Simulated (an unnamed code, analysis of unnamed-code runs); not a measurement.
## monolayer SnSe2 with V_Sn

We look for the structure, spin, formation energy and gap states of neutral V_Sn in monolayer SnSe2. Model: a cell of 27 host atoms with 1 Sn taken out.

Main program and level: unnamed code; plane-wave PAW DFT, LDA; supercells relaxed in a periodic cell with vacuum, the primitive cell and the final single points with the Coulomb interaction cut along the normal.

## 1. Set-up

The cell holds 26 atoms: 8 Sn and 18 Se. Cell: a = 11.308 Å, b = 11.308 Å, c = 33.000 Å, α = 90.0°, β = 90.0°, γ = 120.0°. It derives from SnSe2 (SnSe2 monolayer (from P-3m1)), repeated 3×3×1. Vacuum lies along c. Nearest the centre at fractional (0.444, 0.556, 0.500): Se16 at 2.69 Å, Se6 at 2.69 Å, Se17 at 2.69 Å, Se25 at 2.69 Å, Se13 at 2.69 Å, Se14 at 2.69 Å, Sn15 at 3.77 Å, Sn4 at 3.77 Å.

As a file:

```xyz
26
Lattice="11.3079 0.0000 0.0000 -5.6540 9.7929 0.0000 0.0000 0.0000 33.0000" Properties=species:S:1:pos:R:3
Sn    0.0000    2.1762   16.5000
Se    0.0000    0.0000   18.0785
Se    1.8847    1.0881   14.9215
Sn   -1.8847    5.4405   16.5000
Se   -1.8847    3.2643   18.0785
Se    0.0000    4.3524   14.9215
Sn   -3.7693    8.7048   16.5000
Se   -3.7693    6.5286   18.0785
Se   -1.8847    7.6167   14.9215
Sn    3.7693    2.1762   16.5000
Se    3.7693    0.0000   18.0785
Se    5.6540    1.0881   14.9215
Se    1.8847    3.2643   18.0785
Se    3.7693    4.3524   14.9215
Sn    0.0000    8.7048   16.5000
Se    0.0000    6.5286   18.0785
Se    1.8847    7.6167   14.9215
Sn    7.5386    2.1762   16.5000
Se    7.5386    0.0000   18.0785
Se    9.4233    1.0881   14.9215
Sn    5.6540    5.4405   16.5000
Se    5.6540    3.2643   18.0785
Se    7.5386    4.3524   14.9215
Sn    3.7693    8.7048   16.5000
Se    3.7693    6.5286   18.0785
Se    5.6540    7.6167   14.9215
```

The cell's shortest repeat is 11.3 Å.

## 2. The perfect sheet

One layer is cut from the bulk crystal and relaxed, atoms and in-plane cell, with the Coulomb interaction cut along the normal so that the layer doesn't feel its images.

Contents of cell/input.yaml:

```yaml
crystal:
  lattice:
    - [3.811, 0.0, 0.0]
    - [-1.9055, 3.300423, 0.0]
    - [0.0, 0.0, 27.055728]
  atoms:
    - { symbol: Sn, position: [0.3333333, 0.6666667, 0.5] }
    - { symbol: Se, position: [0.0, 0.0, 0.556471] }
    - { symbol: Se, position: [0.6666667, 0.3333333, 0.443529] }
  periodic: [true, true, false]
basis:
  ecutwfc: 420
  xc_grid: 2
hamiltonian:
  xc: lda
kpoints:
  mp_grid: { grid: [10, 10, 1] }
scf:
  occupations: { method: fermi_dirac, width: 0.02 }
  max_iter: 80
relax:
  f_tol: 0.005
  max_steps: 60
  cell: {}
output:
  forces: true
checkpoint:
  write: "../cell.run"
  compress: false
  write_wavefunctions: false
  write_every: 100000
```

Command:

```
$ dft run input.yaml --threads 4 --pin off --max-ram 15073MiB --backend cpu --events-out ev --progress --plain --runs-dir out
```

Numbers of over 12 decimals in the logs are rounded to 6 here.

Log:

```text
[... repeated set-up lines and file paths are left out, and long positions are rounded to six places ...]
Warning: crystal.periodic: the lattice vector that does not repeat stood 0.000° off the slab's normal, 27.056 Å along it as the deck builds it. [...]
crystal.periodic: the lattice vector that does not repeat stood 0.000° off the slab's normal, 27.056 Å along it as the deck builds it. [...]
Engine: dft, aarch64-unknown-linux-gnu
Pseudopotentials: kind: paw
Pseudopotential: Sn, paw, valence charge 14, recommended cutoff 420 eV (normal), Sn.paw
Pseudopotential: Se, paw, valence charge 16, recommended cutoff 420 eV (normal), Se.paw
Functional definition: SPW92
  exchange = slater_x
  correlation = pw_c
Crystal: 3 atoms, lattice volume = 376.224 Å³
Basis set: ecut = 420 eV, 7335 PW (Γ), exchange–correlation on 54×54×400 points (8 copies of the dense FFT grid, shifted against one another)
Bands: 28, of which v1, the nominal top of the filled ones, is band 23 counted from 1 (22 counted from 0)
Symmetry: 12 space group operations
Space group: P-3m1 (ITA 164), of the structure as read, at distance tolerance 7.2e-5 Å
k-points: 14 of 100
Non-local potential: Sn, projectors of the file, l = 0: 2, l = 1: 2, l = 2: 2, l = 3: 2
Non-local potential: Se, projectors of the file, l = 0: 2, l = 1: 2, l = 2: 3, l = 3: 1
PAW form: soft (Blöchl's): semilocal exchange-correlation on the pseudo side does not see the compensation charge
PAW frozen core: Sn, regenerated for the run's functional, and the local potential with it (the file was generated under x = pbe(κ = 0.804, μ = 0.219515), c = pbe(β = 0.066725))
PAW frozen core: Se, regenerated for the run's functional, and the local potential with it (the file was generated under x = pbe(κ = 0.804, μ = 0.219515), c = pbe(β = 0.066725))
PAW one-centre angular grid: Sn, 590 points (default); XC on 64 Gauss nodes
PAW one-centre angular grid: Se, 590 points (default); XC on 64 Gauss nodes
Initial density: superposition of atomic densities (neutral atoms: chi_scale 0, normalization atom), corrected by the library's trained network
Initial wavefunctions: pseudopotential atomic-orbital guess
Functional: x = slater, c = lda
SCF iter   1: F=—  HF=-16646.848548 eV  |F-HF|=—  |Δ(HF+E_count)|=         —  Δρ=2.65e-3  dr2=1.38e-2  ethr=1.77e-3  ⟨swp⟩=16.1  Hψ=2821  notcnv=0
preconditioner: auto → Resta (q_TF=auto, 1.922 Å⁻¹)  ε∞=1.6  [insulator: Δε(μ)=0.830 eV  Ē_g=9.861 eV  σ=0.020 eV  W_gap=1.00  n_scr=36 (ndim 8)  ℏωp=7.7 eV  f_vac=0.776  D(μ)=0.00/eV (n_scr^D=0)  ε∞_Penn≈1.6  vacuum switching on, ρ_ref=7.1e-3 e/Å³]
SCF iter   2: F=—  HF=-16646.843390 eV  |F-HF|=—  |Δ(HF+E_count)|=   5.16e-3  Δρ=1.10e-3  dr2=2.24e-3  ethr=3.01e-5  ⟨swp⟩=3.4  Hψ=876  notcnv=0  defer=13
[...]
relax step   2: F+E_penalty+E_count = -16646.75668054 eV  Δ(F+E_penalty+E_count) = +8.686e-2 eV  max|allowed force component| = 9.948e-1 eV/Å  Δτ_max = 0.1617 Å  P = -0.909 N/m  Ω = 363.723 Å³  energy of the carried Pulay correction = +7.868e-4 eV  fix = [c, alpha, beta]  (7 SCF iters, dr2 threshold 3.00e-7 eV, rejected (line search))
[...]
relax step   5: F+E_penalty+E_count = -16646.86506286 eV  Δ(F+E_penalty+E_count) = -2.312e-4 eV  max|allowed force component| = 1.430e-4 eV/Å  Δτ_max = 0.0001 Å  P = +0.002 N/m  Ω = 368.035 Å³  energy of the carried Pulay correction = +5.124e-4 eV  fix = [c, alpha, beta]  reactions: c +0.000 N/m  (4 SCF iters, dr2 threshold 3.30e-8 eV, accepted)
[...]
relax step   6: F+E_penalty+E_count = -16646.86458419 eV  Δ(F+E_penalty+E_count) = +4.787e-4 eV  max|allowed force component| = 1.865e-4 eV/Å  Δτ_max = 0.0000 Å  P = +0.000 N/m  Ω = 368.035 Å³  fix = [c, alpha, beta]  reactions: c +0.000 N/m  stress off target by 1.41e-4 N/m on what of the cell is left free  SCF on the basis re-selected at this cell (its energy is not comparable with the rows above)  (5 SCF iters)
basis re-selected at this cell: Δ(F+E_penalty+E_count) = +4.787e-4 eV, ΔP = -0.002 N/m vs the last step (what re-selecting the basis moved, of the pressure what is left beyond the Pulay correction that the steps carried, after the strain that the cell walked [...]
SCF converged after 5 iterations
Free energy (F): -16646.864584 eV
Harris-Foulkes:  -16646.864584 eV  (|F-HF|=1.06e-10)
Internal energy: -16646.864584 eV  (E = F + TS)
E sigma→0 (E₀):  -16646.864584 eV
Fermi energy:    -5.770659 eV
--- Per-component energies (eV) ---
  E_band       = -1513.344174
  E_kinetic    = 427.964144
  E_local      = -96978.108027  (includes V_loc(G=0)·N_el)
  E_nonlocal   = -1205.026372
  E_hartree    = 48235.846701
  E_xc         = -585.069146
  E_vxc        = -294.555936  (∫ρ·V_xc dr)
  E_paw        = -7653.389585  (= ΣΔE_a)
  E_vpaw       = 64.690495  (= ΣTr[D̂ρ^β])
  E_aug_tail   = -0.001243  (compensation charges beyond the density's cutoff)
  E_ewald      = 41106.059321
  E_core_change = 4.859623  (= ΣΔE_core)
  E_smearing   = -0.000000  (= −TS)
  E_closure    = -0.000000  (closes the sum)
  Σ components = -16646.864584   (vs F -16646.864584, Δ=0.00e0)
--- Forces (eV/Å), atoms counted from 1 ---
  atom   1  Sn     0.00000000     0.00000000     0.00000000
  atom   2  Se     0.00000000    -0.00000000     0.00018650
  atom   3  Se     0.00000000     0.00000000    -0.00018650
  max |Σ_I F_I| component: 4.63e-18 eV/Å
--- 2D stress c σ (N/m, compression-positive) ---
        0.000141      -0.000000       0.000000
       -0.000000       0.000141       0.000000
        0.000000       0.000000       0.000000
  P = ½ c Tr σ = 0.0001 N/m
--- Relaxed structure (5 steps of the walk, 4 accepted, 1 SCFs on fresh bases) ---
  F+E_penalty+E_count = -16646.86458419 eV   max|allowed force component| = 1.865e-4 eV/Å   (the final SCF, on the basis selected at the relaxed cell)
  cell:  # Å, volume = 368.0354 Å³
    - [3.769300, 0, 0]
    - [-1.884650, 3.264310, 0]
    - [0, 0, 29.911456]
  atoms:
    - { symbol: Sn, position: [0.333333, 0.666667, 0.452264] }
    - { symbol: Se, position: [4.919850594276695e-19, 0, 0.505037] }
    - { symbol: Se, position: [0.666667, 0.333333, 0.399490] }
```

The job ended after 13 s (4 threads of Arm Neoverse V1, shared host; peak memory 0.74 GiB; 48 s of CPU time).

The in-plane vectors went from 3.811 and 3.811 Å, as in the bulk, to 3.769 and 3.769 Å; the layer is 3.16 Å thick between its outer atoms.

## 3. Does the sheet stay flat and symmetric?

The defect-free supercell is relaxed from atoms displaced by 0.08 Å at random. A buckling or a charge-density wave of the sheet itself would otherwise be counted to the defect.

Contents of pristine.relax/input.yaml:

```yaml
crystal:
  lattice:
    - [11.3079007106, 0.0, 0.0]
    - [-5.6539503553, 9.7929292789, 0.0]
    - [0.0, 0.0, 15.0]
  atoms:
    - { symbol: Sn, position: [0.1111111111, 0.2222222222, 0.5] }
    - { symbol: Se, position: [0.0, 0.0, 0.6052352199] }
    - { symbol: Se, position: [0.2222222222, 0.1111111111, 0.3947647801] }
    - { symbol: Sn, position: [0.1111111111, 0.5555555556, 0.5] }
[... 17 atom lines left out ...]
    - { symbol: Sn, position: [0.7777777778, 0.5555555556, 0.5] }
    - { symbol: Se, position: [0.6666666667, 0.3333333333, 0.6052352199] }
    - { symbol: Se, position: [0.8888888889, 0.4444444444, 0.3947647801] }
    - { symbol: Sn, position: [0.7777777778, 0.8888888889, 0.5] }
    - { symbol: Se, position: [0.6666666667, 0.6666666667, 0.6052352199] }
    - { symbol: Se, position: [0.8888888889, 0.7777777778, 0.3947647801] }
basis:
  ecutwfc: 420
  xc_grid: 2
hamiltonian:
  xc: lda
kpoints:
  mp_grid: { grid: [2, 2, 1] }
scf:
  occupations: { method: fermi_dirac, width: 0.01 }
  max_iter: 80
output:
  forces: true
relax:
  f_tol: 0.015
  max_steps: 100
  random_displacement: { amplitude: 0.08, seed: 2001 }
```

Log:

```text
[...]
Crystal: 27 atoms, lattice volume = 1661.062 Å³
Basis set: ecut = 420 eV, 32409 PW (Γ), exchange–correlation on 160×160×216 points (8 copies of the dense FFT grid, shifted against one another)
Bands: 249, of which v1, the nominal top of the filled ones, is band 207 counted from 1 (206 counted from 0)
Symmetry: 1 space group operations
k-points: 4
[...]
SCF iter   1: F=—  HF=-149820.943106 eV  |F-HF|=—  |Δ(HF+E_count)|=         —  Δρ=3.78e-3  dr2=1.38e-1  ethr=1.77e-3  ⟨swp⟩=7.8  Hψ=4189  notcnv=0  defer=61
[...]
SCF iter   8: F=-149820.901100 eV  HF=-149820.901101 eV  |F-HF|=1.23e-6  |Δ(HF+E_count)|=   1.26e-6  Δρ=6.82e-6  dr2=2.10e-6  ethr=1.36e-9  ⟨swp⟩=4.0  Hψ=2916  notcnv=0
SCF 1 converged in 8 iterations: F = -149820.901100 eV  dr2 = 2.10e-6
[...]
- { symbol: Sn, position: [0.110309, 0.556299, 0.500220] }
    - { symbol: Se, position: [-0.000823, 0.334032, 0.605343] }
    - { symbol: Se, position: [0.221370, 0.445193, 0.394981] }
    - { symbol: Sn, position: [0.110330, 0.889640, 0.500171] }
    - { symbol: Se, position: [-0.000738, 0.667469, 0.605404] }
    - { symbol: Se, position: [0.221382, 0.778475, 0.394998] }
    - { symbol: Sn, position: [0.443656, 0.222988, 0.500137] }
    - { symbol: Se, position: [0.332562, 0.000761, 0.605310] }
    - { symbol: Se, position: [0.554762, 0.111875, 0.394969] }
    - { symbol: Sn, position: [0.443644, 0.556297, 0.500100] }
[...]
- { symbol: Sn, position: [0.443645, 0.889633, 0.500123] }
[...]
- { symbol: Sn, position: [0.776972, 0.222969, 0.500155] }
[...]
- { symbol: Sn, position: [0.776991, 0.556317, 0.500286] }
    - { symbol: Se, position: [0.665830, 0.334018, 0.605367] }
    - { symbol: Se, position: [0.888087, 0.445247, 0.395056] }
    - { symbol: Sn, position: [0.776984, 0.889639, 0.500158] }
    - { symbol: Se, position: [0.665808, 0.667430, 0.605352] }
    - { symbol: Se, position: [0.888087, 0.778476, 0.395039] }
[key lines of the parts left out:]
SCF converged after 6 iterations
Free energy (F): -149821.644921 eV
Fermi energy:    0.042547 eV
```

The job ended after 2.2 min (4 threads; peak memory 6.5 GiB; 8.6 min of CPU time).

A first try of the k-points missed the dense mesh's energy by 167 meV an atom, so the mesh was refined. At a 2×2×1 Γ-centred mesh the symmetric supercell lies within 6 meV an atom of the primitive cell's dense mesh.

It returns to the energy of the symmetric cell, so the symmetric sheet is kept as the host.

## 4. Band edges against the vacuum level

With the interaction cut along the normal, the potential far from the sheet is the zero of energy, so band edges and defect states of different cells share one scale, as long as a cell has no dipole along the normal.

Contents of host/input.yaml:

```yaml
crystal:
  lattice:
    - [3.7693002369, 0.0, 0.0]
    - [-1.8846501184, 3.2643097596, 0.0]
    - [0.0, 0.0, 33.0]
  atoms:
    - { symbol: Sn, position: [0.3333333333, 0.6666666667, 0.5] }
    - { symbol: Se, position: [0.0, 0.0, 0.5478341909] }
    - { symbol: Se, position: [0.6666666667, 0.3333333333, 0.4521658091] }
  periodic: [true, true, false]
basis:
  ecutwfc: 420
  xc_grid: 2
hamiltonian:
  xc: lda
kpoints:
  mp_grid: { grid: [6, 6, 1] }
  band_path: { path: [VBM, CBM], npoints: 1 }
scf:
  occupations: { method: fixed }
  max_iter: 80
output:
  forces: true
  eigenvalues: true
  write_potential: true
  volumetric_format: npy
```

Log:

```text
[...]
Crystal: 3 atoms, lattice volume = 406.037 Å³
Basis set: ecut = 420 eV, 7995 PW (Γ), exchange–correlation on 54×54×450 points (8 copies of the dense FFT grid, shifted against one another)
Bands: 28, of which v1, the nominal top of the filled ones, is band 23 counted from 1 (22 counted from 0)
Symmetry: 12 space group operations
[...]
k-points: 7 of 36
[...]
SCF iter   1: F=—  HF=-16646.855564 eV  |F-HF|=—  |Δ(HF+E_count)|=         —  Δρ=2.49e-3  dr2=1.26e-2  ethr=1.77e-3  ⟨swp⟩=7.1  Hψ=873  notcnv=0  defer=20
[...]
SCF iter   7: F=-16646.849441 eV  HF=-16646.849441 eV  |F-HF|=7.03e-8  |Δ(HF+E_count)|=   1.38e-7  Δρ=1.51e-6  dr2=9.97e-9  ethr=2.17e-10  ⟨swp⟩=31.9  Hψ=2288  notcnv=0
SCF 1 converged in 7 iterations: F = -16646.849441 eV  dr2 = 9.97e-9
[...]
NSCF: frozen V_eff on 7 k-points
[...]
WARN: The input density's exchange-correlation potential varies sharply where the density is thin. Do not read a vacuum level from v_tot or v_xc, or from such a field of the output density. [...]
SCF converged after 7 iterations
Free energy (F): -16646.849441 eV
[...]
Internal energy: -16646.849441 eV  (E = F + TS)
E sigma→0 (E₀):  -16646.849441 eV
Fermi energy:    -6.126373 eV
[...]
--- Forces (eV/Å), atoms counted from 1 ---
  atom   1  Sn    -0.00000000     0.00000000     0.00000000
  atom   2  Se    -0.00000000    -0.00000000    -0.00999240
  atom   3  Se     0.00000000     0.00000000     0.00999240
  max |Σ_I F_I| component: 4.63e-18 eV/Å
--- Band table (eV; the first three rows and the last of 7) ---
[...]
[... further k-points left out ...]
  ° read free of the cell's end (the report's vacuum.weakly_bound_levels)
```

The job ended after 5.2 s (4 threads; peak memory 0.72 GiB).

The column dr2 measures how far the density is from self-consistency, as an energy; F and HF (Harris–Foulkes) agree once it is small.

The band edges were searched for over the zone, on the density of this mesh. The valence top lies 6.11 eV and the conduction bottom 5.43 eV below the vacuum level: a gap of 0.68 eV.

[end of part 1 of 2]

[Logs are printed without paths, hosts, clocks, repeated set-up lines and the standing remarks that a program may print on its own settings, such as how far it seeks lower states.]

[Hosts, paths, dates, database ids (printed as entryN), source tags and the programs' standing remarks are cut or masked in the printed files.]

[Maps of the electrostatic potential energy from the unnamed code leave out the sawtooth potential of an applied field or a dipole correction, so their vacuum need not be flat.]
